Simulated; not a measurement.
# MgSe (001) on Rh(100): work function and capacitance, part 3 of 5

Aim: how a film of MgSe (001) changes the work function of Rh(100), and how thick it looks to a field.

Plane-wave DFT, PBE-D3(BJ), built-in PAW.

So far, work function, upper face (eV): step 2 (the bare metal) 5.08; step 3 (10 atoms, units 1) 3.81.

**6. Film on the metal, relaxed, 12 atoms, units 2**

System of this step: 2 units of MgSe (001) on Rh(100). The cell holds 12 atoms: 8 Rh, 2 Mg and 2 Se. Its edges and angles: a = 3.861 Å, b = 3.861 Å, c = 29.109 Å, α = 90.0°, β = 90.0°, γ = 90.0°. Regions: metal, 8 atoms (8 Rh); film, 4 atoms (2 Mg and 2 Se). Vacuum lies along c.

The next thickness, treated alike, to see whether the work function has settled and what the added layers screen.

Contents of input.yaml:

```yaml
crystal:
  lattice:
    - [3.86080303, 0.0, 0.0]
    - [0.0, 3.86080303, 0.0]
    - [0.0, 0.0, 29.109071636]
  atoms:
    - { symbol: Rh, position: [0.0, 0.5, 0.3091819661] }
    - { symbol: Rh, position: [0.5, 0.0, 0.3091819661] }
    - { symbol: Rh, position: [0.0, 0.0, 0.3736300496] }
    - { symbol: Rh, position: [0.5, 0.5, 0.3736300496] }
    - { symbol: Rh, position: [0.0, 0.5, 0.4380781331] }
    - { symbol: Rh, position: [0.5, 0.0, 0.4380781331] }
    - { symbol: Rh, position: [0.0, 0.0, 0.5025262165] }
    - { symbol: Rh, position: [0.5, 0.5, 0.5025262165] }
    - { symbol: Mg, position: [0.5, 0.5, 0.5970328375] }
    - { symbol: Se, position: [0.0, 0.0, 0.5970328375] }
    - { symbol: Mg, position: [0.0, 0.0, 0.6908180339] }
    - { symbol: Se, position: [0.5, 0.5, 0.6908180339] }
kpoints:
  mp_grid: { grid: [10, 10, 1] }
hamiltonian:
  xc: pbe
  dispersion: d3bj
scf:
  occupations: { method: fermi_dirac, width: 0.1 }
  convergence: { dr2_threshold: 1.0e-09 }
efield:
  axis: 3
  dipole_correction: true
  ramp_position: 0.97
  ramp_width: 0.06
relax:
  f_tol: 0.01
  max_steps: 90
  constraints: [{ sites: [0, 1, 2, 3] }]
output:
  dos: { projected: true, e_range: [-8, 6] }
  bader: true
  write_potential: true
  write_density: true
  volumetric_format: npy
  elf: true
```

The run is started by

```console
$ dft run input.yaml --threads 4 --pin off --max-ram 12288MiB --backend cpu --events-out ev --progress --plain --runs-dir out
```

Numbers of over 12 decimals in the logs are rounded to 6 here.

Log:

```text
[...]
Crystal: 12 atoms, lattice volume = 433.894 Å³
Basis set: ecut = 420 eV, 8545 PW (Γ), exchange–correlation on 54×54×400 points (8 copies of the dense FFT grid, shifted against one another)
Bands: 113, of which v1, the nominal top of the filled ones, is band 94 counted from 1 (93 counted from 0)
Symmetry: 8 space group operations
[...]
k-points: 21 of 100
[...]
SCF iter   1: F=—  HF=-66014.982868 eV  |F-HF|=—  |Δ(HF+E_count)|=         —  Δρ=8.81e-3  dr2=5.31e0  ethr=1.77e-3  p=0.166 e·Å  D=6.91e-2 V/Å  ΔV_dip=-2.01 eV  dr2_dipole=2.17e0  V_vac-E_F(+/−)=2.82/4.83 eV  ⟨swp⟩=8.0  Hψ=9636  notcnv=0  defer=27
[...]
SCF iter  11: F=-66014.891749 eV  HF=-66014.891749 eV  |F-HF|=3.12e-8  |Δ(HF+E_count)|=   7.58e-8  Δρ=4.28e-7  dr2=7.42e-10  ethr=1.00e-12  p=0.127 e·Å  D=5.29e-2 V/Å  ΔV_dip=-1.54 eV  dr2_dipole=6.40e-12  V_vac-E_F(+/−)=3.53/5.07 eV  ⟨swp⟩=12.5  Hψ=16646  notcnv=0
SCF 1 converged in 11 iterations: F = -66014.891749 eV  dr2 = 7.42e-10
[...]
relax step   1: F+E_penalty+E_count = -66014.89174879 eV  Δ(F+E_penalty+E_count) = +0.000e0 eV  max|allowed force component| = 8.554e-1 eV/Å  Δτ_max = 0.0000 Å  (11 SCF iters, accepted)
[...]
SCF iter  12: F=-66015.129821 eV  HF=-66015.129821 eV  |F-HF|=3.93e-9  |Δ(HF+E_count)|=   1.35e-8  Δρ=2.31e-7  dr2=3.71e-10  ethr=1.00e-12  p=0.097 e·Å  D=4.07e-2 V/Å  ΔV_dip=-1.18 eV  dr2_dipole=3.20e-11  V_vac-E_F(+/−)=3.90/5.08 eV  ⟨swp⟩=13.2  Hψ=14607  notcnv=0
SCF 2 converged in 12 iterations: F = -66015.129821 eV  dr2 = 3.71e-10
relax step   2: F+E_penalty+E_count = -66015.12982098 eV  Δ(F+E_penalty+E_count) = -2.381e-1 eV  max|allowed force component| = 2.259e-1 eV/Å  Δτ_max = 0.1945 Å  (12 SCF iters, accepted)
SCF iter   1: F=—  HF=-66015.175964 eV  |F-HF|=—  |Δ(HF+E_count)|=         —  Δρ=5.77e-3  dr2=1.47e-1  ethr=2.62e-3  p=0.098 e·Å  D=4.07e-2 V/Å  ΔV_dip=-1.18 eV  dr2_dipole=1.70e-2  V_vac-E_F(+/−)=3.90/5.08 eV  ⟨swp⟩=5.5  Hψ=6206  notcnv=0  defer=42
[...]
SCF iter  11: F=-66015.170376 eV  HF=-66015.170376 eV  |F-HF|=5.21e-9  |Δ(HF+E_count)|=   1.77e-8  Δρ=2.96e-7  dr2=4.79e-10  ethr=1.00e-12  p=0.097 e·Å  D=4.03e-2 V/Å  ΔV_dip=-1.17 eV  dr2_dipole=4.77e-13  V_vac-E_F(+/−)=3.90/5.07 eV  ⟨swp⟩=12.9  Hψ=14873  notcnv=0
SCF 3 converged in 11 iterations: F = -66015.170376 eV  dr2 = 4.79e-10
relax step   3: F+E_penalty+E_count = -66015.17037622 eV  Δ(F+E_penalty+E_count) = -4.056e-2 eV  max|allowed force component| = 8.905e-2 eV/Å  Δτ_max = 0.1946 Å  (11 SCF iters, accepted)
[...]
relax step   4: F+E_penalty+E_count = -66015.17223454 eV  Δ(F+E_penalty+E_count) = -1.858e-3 eV  max|allowed force component| = 1.843e-2 eV/Å  Δτ_max = 0.0191 Å  (9 SCF iters, accepted)
SCF iter   1: F=—  HF=-66015.173784 eV  |F-HF|=—  |Δ(HF+E_count)|=         —  Δρ=1.22e-4  dr2=6.49e-4  ethr=1.73e-6  p=0.094 e·Å  D=3.92e-2 V/Å  ΔV_dip=-1.14 eV  dr2_dipole=1.85e-4  V_vac-E_F(+/−)=3.93/5.07 eV  ⟨swp⟩=2.0  Hψ=4139  notcnv=0  defer=62
[...]
SCF iter   8: F=-66015.172325 eV  HF=-66015.172325 eV  |F-HF|=5.75e-9  |Δ(HF+E_count)|=   1.11e-8  Δρ=2.21e-7  dr2=4.83e-10  ethr=1.00e-12  p=0.094 e·Å  D=3.91e-2 V/Å  ΔV_dip=-1.14 eV  dr2_dipole=2.98e-11  V_vac-E_F(+/−)=3.94/5.07 eV  ⟨swp⟩=11.0  Hψ=14385  notcnv=0
SCF 5 converged in 8 iterations: F = -66015.172325 eV  dr2 = 4.83e-10
relax step   5: F+E_penalty+E_count = -66015.17232543 eV  Δ(F+E_penalty+E_count) = -9.089e-5 eV  max|allowed force component| = 4.794e-3 eV/Å  Δτ_max = 0.0055 Å  (8 SCF iters, accepted)
[...]
SCF converged after 8 iterations
Free energy (F): -66015.172325 eV
[...]
Internal energy: -66014.688061 eV  (E = F + TS)
E sigma→0 (E₀):  -66014.930193 eV
Entropy (-TS):   -0.484264 eV (-40.355 meV/atom)
Fermi energy:    4.806650 eV
Dipole field:    D = 0.039048 V/Å  (p = 0.093631 e·Å, saw-weighted, corrected)
Work function:   Φ+ = 3.9375 eV   Φ− = 5.0742 eV
[...]
--- Forces (eV/Å), atoms counted from 1 ---
  atom   1  Rh     0.00000000     0.00000000     0.48891842
  atom   2  Rh     0.00000000     0.00000000     0.48891842
  atom   3  Rh    -0.00000000     0.00000000    -0.53130729
  atom   4  Rh     0.00000000     0.00000000    -0.44635202
  atom   5  Rh     0.00000000     0.00000000    -0.00151128
  atom   6  Rh    -0.00000000     0.00000000    -0.00151128
  atom   7  Rh     0.00000000     0.00000000    -0.00173229
  atom   8  Rh    -0.00000000     0.00000000     0.00479370
  atom   9  Mg     0.00000000     0.00000000    -0.00058490
  atom  10  Se    -0.00000000     0.00000000     0.00020702
  atom  11  Mg    -0.00000000     0.00000000     0.00006585
  atom  12  Se     0.00000000     0.00000000     0.00008664
  max |Σ_I F_I| component: 9.01e-6 eV/Å
--- Band table (eV; the first three rows and the last of 21) ---
  k-point 0: bands = [... 90 lower, 4.9505, 4.9505, 5.0797, 5.1817, 5.3972, 5.5080, 5.5080, 5.5767, ... 15 higher]
  k-point 1: bands = [... 90 lower, 4.8655, 4.8773, 5.0306, 5.0906, 5.2973, 5.3320, 5.4513, 5.4914, ... 15 higher]
  k-point 2: bands = [... 90 lower, 4.6065, 4.6088, 4.6875, 4.9103, 4.9928, 5.0948, 5.1293, 5.4161, ... 15 higher]
  k-point 20: bands = [... 90 lower, 4.5087, 4.5174, 4.6264, 4.7017, 5.2423, 5.2423, 5.2659, 5.3559, ... 15 higher]
--- Relaxed structure (5 steps of the walk, 5 accepted, 0 SCFs on fresh bases) ---
  F+E_penalty+E_count = -66015.17232543 eV   max|allowed force component| = 4.794e-3 eV/Å
  atoms:
    - { symbol: Rh, position: [0.0, 0.5, 0.3091819661] }
    - { symbol: Rh, position: [0.5, 0.0, 0.3091819661] }
    - { symbol: Rh, position: [0.0, 0.0, 0.3736300496] }
    - { symbol: Rh, position: [0.5, 0.5, 0.3736300496] }
    - { symbol: Rh, position: [0, 0.5, 0.438442] }
    - { symbol: Rh, position: [0.5, 0.0, 0.438442] }
    - { symbol: Rh, position: [0, 0.0, 0.502747] }
    - { symbol: Rh, position: [0.5, 0.5, 0.499211] }
    - { symbol: Mg, position: [0.5, 0.5, 0.592238] }
    - { symbol: Se, position: [0, 0.0, 0.587296] }
    - { symbol: Mg, position: [0, 0.0, 0.677474] }
    - { symbol: Se, position: [0.5, 0.5, 0.686356] }
--- Bader charges: 12 sites ---
  site symbol  charge [e]  shift [e]
     0     Rh     -0.0426     0.0001
     1     Rh     -0.0426     0.0001
     2     Rh      0.0422     0.0001
     3     Rh      0.0347     0.0001
     4     Rh      0.0214     0.0001
     5     Rh      0.0213     0.0001
     6     Rh     -0.0092     0.0009
     7     Rh     -0.2583     0.0001
     8     Mg      1.6011     0.0004
     9     Se     -1.3775     0.0005
    10     Mg      1.6192     0.0004
    11     Se     -1.6098     0.0003
  estimated error of the sums over rays = 5.5e-4 e
```

Wall time 3.1 min (4 threads of Arm Neoverse V1, shared host); peak memory 1.9 GiB; 12 min of CPU time.

Step by step:

```csv
step,energy less that of the first step (eV),largest force component (eV/Å)
1,0.0000,0.8554
2,-0.2381,0.2259
3,-0.2786,0.0890
4,-0.2805,0.0184
5,-0.2806,0.0048
```

Forces are held to the 8 operations that the run works with; a distortion that breaks them can't arise in this run.

The atoms that moved most (Å):

```csv
atom,dx,dy,dz,length
Mg11,0.000,0.000,-0.388,0.388
Se10,0.000,0.000,-0.283,0.283
Mg9,0.000,0.000,-0.140,0.140
Se12,0.000,0.000,-0.130,0.130
Rh8,0.000,0.000,-0.096,0.096
Rh5,0.000,0.000,0.011,0.011
Rh6,0.000,0.000,0.011,0.011
Rh7,0.000,0.000,0.006,0.006
```

This step gave:

- energy at zero smearing: -66014.9302 eV
- work function, upper face: 3.938 eV
- work function, lower face: 5.074 eV
- dipole along the normal: 0.09363 e·Å
- step between the vacuum levels: -1.137 eV

The density of states has structure finer than the step of the table below, so its rows give means over 0.5 eV, whole bins alone (the curve runs from -8 to 2 eV). Peaks (eV: height): -4.28: 31.9, -2.70: 25.7, -2.60: 37.6, -2.49: 26.0, -2.42: 27.0, -2.11: 21.5, -0.84: 22.7.

Table of density of states by energy, zero at the Fermi level; means over each step:

```csv
energy (eV),density of states (states/eV a cell)
-7.5,0
-7.0,0.419
-6.5,0.633
-6.0,1.25
-5.5,10.1
-5.0,13.9
-4.5,15.9
-4.0,12.8
-3.5,13.1
-3.0,13.2
-2.5,20.6
-2.0,14.5
-1.5,15.5
-1.0,15.1
-0.5,13.6
0.0,15.0
0.5,14.0
1.0,4.65
1.5,3.50
```

Projected DOS per atom over height of the atomic layer and energy from the Fermi level. Layers: Rh2 Rh2 Rh2 Rh2 MgSe MgSe from below.

Ten even steps from '0' (0.00 states/eV) to '9' (2.45 states/eV), each cell a mean:
```
100100
111100
333300
677500
965700
954600
855810
954810
843612
756815
689723
455412
654523
575711
366421
189331
156331
001000
000000
000000
000000
000000
```
Columns: height of the atomic layer (Å) from 9 to 19.8 (not evenly spaced); rows upwards: energy from the Fermi level (eV) from -7.95 to 1.95.

Valence density in the ca plane at fractional y = 0.000, with atoms of Rh and Se and Mg within 0.2 Å of it. It is the smooth field of the valence electrons, not physical close to the nuclei.

Ten steps, logarithmic in the rise over the least value, from '0' (0 e/Å³) to '9' (28 e/Å³), each cell a mean:
```
00001136775211112577632258852113785100000000
00111124553211112355421234431100231000000000
01333212221123321122110112211000000000000000
13676421111256652111000000100000000000000000
14788521111368863110000000000000000000000000
14787521111367763110000000000000000000000000
12455311111235542111100011110000000000000000
01122122332112211233211122221000010000000000
00011135764211112467531246642102563000000000
00001147886311112688742369962114896100000000
```
Columns run along c (16.0 Å, from fractional 0.27 to 0.82 of the cell), rows up along a (3.9 Å). Atoms in or near the plane, at fractional coordinates: Rh at (0.31, 0.50), Rh at (0.37, 0.00), Rh at (0.44, 0.50), Rh at (0.50, 0.00), Se at (0.59, 0.00), Mg at (0.68, 0.00).

ELF in the ca plane at fractional y = 0.000, with atoms of Rh and Se and Mg within 0.2 Å of it. It is the smooth field of the valence electrons, not physical close to the nuclei.

Ten even steps from '0' (0.00) to '9' (0.79), each cell a mean:
```
22369985222224899637953699414452000000000000
22336763322233676425899998301320000000000000
53332323334433333223799985200001100000000000
97432222479852222211256541001111100000000000
99622222699973222110011110001111000000000000
98522222589963222110123321001111100000000000
75332223357633222212578863111111100000000000
32334543323233454324899997300000100000000000
22248974222224788526987898413441000000000000
22369996322224899737841599424343000000000000
```
Columns run along c (16.0 Å, from fractional 0.31 to 0.86 of the cell), rows up along a (3.9 Å). Atoms in or near the plane, at fractional coordinates: Rh at (0.37, 0.00), Rh at (0.44, 0.50), Rh at (0.50, 0.00), Se at (0.59, 0.00), Mg at (0.68, 0.00).

Electrostatic potential energy in the ca plane at fractional y = 0.000, with atoms of Rh and Se and Mg within 0.2 Å of it. With pseudopotentials it is smooth inside the atoms' cores, unlike the true potential.

Ten even steps from '0' (-80 eV) to '9' (9 eV), each cell a mean:
```
99851016999996100488788779973137899999999999
99985458999998645799877789987678999999999999
68998899976789988999998999999899999999999999
13799999731269999999999999999999999999999999
01599999500048999999999999999999999999999999
01699999610058999999999999999999999999999999
45899999854579999999999999999999999999999999
89987678998899877899987899998889999999999999
99962137999997312689778779985358999999999999
99840005899995100388788878872017899999999999
```
Columns run along c (16.0 Å, from fractional 0.31 to 0.86 of the cell; values clipped at the 3rd and 97th percentile), rows up along a (3.9 Å). Atoms in or near the plane, at fractional coordinates: Rh at (0.37, 0.00), Rh at (0.44, 0.50), Rh at (0.50, 0.00), Se at (0.59, 0.00), Mg at (0.68, 0.00).

The relaxation took 5 steps and lowered the energy by 0.28 eV; the largest force on the free atoms ends at 0.0048 eV/Å.

The work function is now 3.94 eV, -1.14 eV from the bare metal.

**7. Atoms held, 12 atoms, units 2, field 0.1 V/Å**

Contents of input.yaml:

```yaml
crystal:
  lattice:
    - [3.86080303, 0.0, 0.0]
    - [0.0, 3.86080303, 0.0]
    - [0.0, 0.0, 29.109071636]
  atoms:
    - { symbol: Rh, position: [0.0, 0.5, 0.3091819661] }
    - { symbol: Rh, position: [0.5, 0.0, 0.3091819661] }
    - { symbol: Rh, position: [0.0, 0.0, 0.3736300496] }
    - { symbol: Rh, position: [0.5, 0.5, 0.3736300496] }
    - { symbol: Rh, position: [0.0, 0.5, 0.4384420217] }
    - { symbol: Rh, position: [0.5, 0.0, 0.4384420217] }
    - { symbol: Rh, position: [0.0, 0.0, 0.5027473486] }
    - { symbol: Rh, position: [0.5, 0.5, 0.4992111578] }
    - { symbol: Mg, position: [0.5, 0.5, 0.5922378254] }
    - { symbol: Se, position: [0.0, 0.0, 0.587296437] }
    - { symbol: Mg, position: [0.0, 0.0, 0.6774737342] }
    - { symbol: Se, position: [0.5, 0.5, 0.6863562344] }
kpoints:
  mp_grid: { grid: [10, 10, 1] }
hamiltonian:
  xc: pbe
  dispersion: d3bj
scf:
  occupations: { method: fermi_dirac, width: 0.1 }
  convergence: { dr2_threshold: 1.0e-10 }
efield:
  axis: 3
  dipole_correction: true
  ramp_position: 0.9577
  ramp_width: 0.0725
  amplitude: 0.1
output:
  write_potential: true
  write_density: true
  volumetric_format: npy
```

Log:

```text
[...]
Crystal: 12 atoms, lattice volume = 433.894 Å³
Basis set: ecut = 420 eV, 8545 PW (Γ)
Bands: 113, of which v1, the nominal top of the filled ones, is band 94 counted from 1 (93 counted from 0)
Symmetry: 8 space group operations
[...]
k-points: 21 of 100
[...]
k-point 0: bands = [... 90 lower, 4.9254, 4.9254, 5.0534, 5.1557, 5.3714, 5.4822, 5.4822, 5.5508, ... 15 higher]
  k-point 1: bands = [... 90 lower, 4.8402, 4.8523, 5.0049, 5.0658, 5.2707, 5.3063, 5.4246, 5.4659, ... 15 higher]
  k-point 2: bands = [... 90 lower, 4.5817, 4.5830, 4.6623, 4.8841, 4.9673, 5.0682, 5.1036, 5.3903, ... 15 higher]
  k-point 20: bands = [... 90 lower, 4.4832, 4.4914, 4.6005, 4.6817, 5.2166, 5.2166, 5.2402, 5.3301, ... 15 higher]
[key lines of the parts left out:]
SCF converged after 15 iterations
Free energy (F): -66015.187396 eV
Fermi energy:    4.780857 eV
Dipole field:    D = 0.085660 V/Å  (p = 0.205400 e·Å, saw-weighted, corrected)
```

It took 57 s on 4 threads; peak memory 1.9 GiB; 3.7 min of CPU time.

The dipole is 0.205 e·Å.

**8. Atoms held, 12 atoms, units 2, field -0.1 V/Å**

input.yaml, as its differences from that of step 7:

```diff
@@ -31,3 +31,3 @@
   ramp_width: 0.0725
-  amplitude: 0.1
+  amplitude: -0.1
 output:
```

Log:

```text
[...]
Crystal: 12 atoms, lattice volume = 433.894 Å³
Basis set: ecut = 420 eV, 8545 PW (Γ)
Bands: 113, of which v1, the nominal top of the filled ones, is band 94 counted from 1 (93 counted from 0)
Symmetry: 8 space group operations
[...]
k-points: 21 of 100
[...]
k-point 0: bands = [... 90 lower, 4.9607, 4.9607, 5.0910, 5.1926, 5.4080, 5.5188, 5.5188, 5.5877, ... 15 higher]
  k-point 1: bands = [... 90 lower, 4.8757, 4.8874, 5.0413, 5.1005, 5.3090, 5.3428, 5.4626, 5.5020, ... 15 higher]
  k-point 2: bands = [... 90 lower, 4.6164, 4.6197, 4.6979, 4.9216, 5.0033, 5.1064, 5.1400, 5.4270, ... 15 higher]
  k-point 20: bands = [... 90 lower, 4.5192, 4.5284, 4.6374, 4.7065, 5.2531, 5.2531, 5.2767, 5.3668, ... 15 higher]
[key lines of the parts left out:]
SCF converged after 15 iterations
Free energy (F): -66015.168666 eV
Fermi energy:    4.817488 eV
Dipole field:    D = -0.007561 V/Å  (p = -0.018131 e·Å, saw-weighted, corrected)
```

Run time: 56 s. Hardware: 4 threads; peak memory 1.9 GiB; 3.7 min of CPU time.

The dipole is -0.0181 e·Å.

**9. Response with the atoms held, 12 atoms, units 2**

This step: plane-wave DFT, PBE-D3(BJ), built-in PAW; a film on a metal in a field, atoms held.

The two fields give this film's response with the atoms held: the electronic part.

This step gave:

- equivalent conductor thickness p/(ε₀AE): 13.57 Å
- distance between the outer atoms: 10.98 Å
- vacuum-equivalent thickness: -0.9270 Å
- film thickness: 5.345 Å

Local field over the applied field, running mean. From the potentials at -0.1 and 0.1 V/Å; running mean over 1.876 and then 2.73 Å. Table of local field over applied field by z:

```csv
z (Å),local field over applied field
4.5,0.991
5.0,0.976
5.5,0.944
6.0,0.880
6.5,0.773
7.0,0.628
7.5,0.461
8.0,0.297
8.5,0.160
9.0,0.0654
9.5,0.0145
10.0,-0.00274
10.5,-0.00222
11.0,3.2e-4
11.5,6.7e-4
12.0,-1.0e-4
12.5,-7.6e-4
13.0,-9.4e-4
13.5,8.9e-4
14.0,0.00597
14.5,0.0144
15.0,0.0257
15.5,0.0376
16.0,0.0505
16.5,0.0646
17.0,0.0789
17.5,0.0903
18.0,0.0969
18.5,0.0997
19.0,0.106
19.5,0.131
20.0,0.189
20.5,0.287
21.0,0.421
21.5,0.573
22.0,0.718
22.5,0.836
23.0,0.918
23.5,0.963
24.0,0.985
24.5,0.994
```

Electrons, planar mean, per unit field. The induced electron density by z:

z (Å), induced electron density (e/Å³ per V/Å) and a bar from the least value:
```
      4.5    0.00002 ##############
      5.0    0.00006 ##############
      5.5    0.00017 ##############
      6.0    0.00041 ###############
      6.5    0.00096 ##################
      7.0    0.00206 ######################
      7.5    0.00362 ############################
      8.0    0.00405 ##############################
      8.5   -0.00001 ##############
      9.0    0.00058 ################
      9.5   -0.00022 #############
     10.0   -0.00018 #############
     10.5    0.00010 ##############
     11.0    0.00015 ##############
     11.5   -0.00006 ##############
     12.0   -0.00005 ##############
     12.5    0.00000 ##############
     13.0    0.00002 ##############
     13.5    0.00002 ##############
     14.0   -0.00006 ##############
     14.5    0.00018 ###############
     15.0   -0.00042 ############
     15.5   -0.00048 ############
     16.0    0.00002 ##############
     16.5    0.00006 ##############
     17.0    0.00023 ###############
     17.5   -0.00053 ############
     18.0   -0.00076 ###########
     18.5    0.00017 ##############
     19.0    0.00085 #################
     19.5    0.00023 ###############
     20.0   -0.00019 #############
     20.5   -0.00153 ########
     21.0   -0.00344 
     21.5   -0.00282 ##
     22.0   -0.00148 ########
     22.5   -0.00065 ###########
     23.0   -0.00026 #############
     23.5   -0.00010 #############
     24.0   -0.00004 ##############
     24.5   -0.00001 ##############
```

By hand: between -0.1 and 0.1 V/Å the dipole changes by 0.2235 e·Å, a slope of 1.118 e·Å²/V. A perfect conductor of thickness t has p = ε₀AEt, so t = 180.95 × 1.118 / 14.906 = 13.57 Å (e/ε₀ = 180.95 V·Å, A in Å²).

From the metal's top layer to the film's top atom it is 5.3 Å, gap included. Seen from far outside, the potential is that of a bare conductor whose surface lies 0.93 Å over the top atom: the vacuum-equivalent thickness, -0.93 Å.

(Part 3 of 5 ends here.)

[Logs are printed without paths, hosts, clocks, repeated set-up lines and the standing remarks that a program may print on its own settings, such as how far it seeks lower states.]

[Hosts, paths, dates, database ids (printed as entryN), source tags and the programs' standing remarks are cut or masked in the printed files.]

[Maps of the electrostatic potential energy from the program leave out the sawtooth potential of an applied field or a dipole correction, so their vacuum need not be flat; planar profiles and work functions include it.]
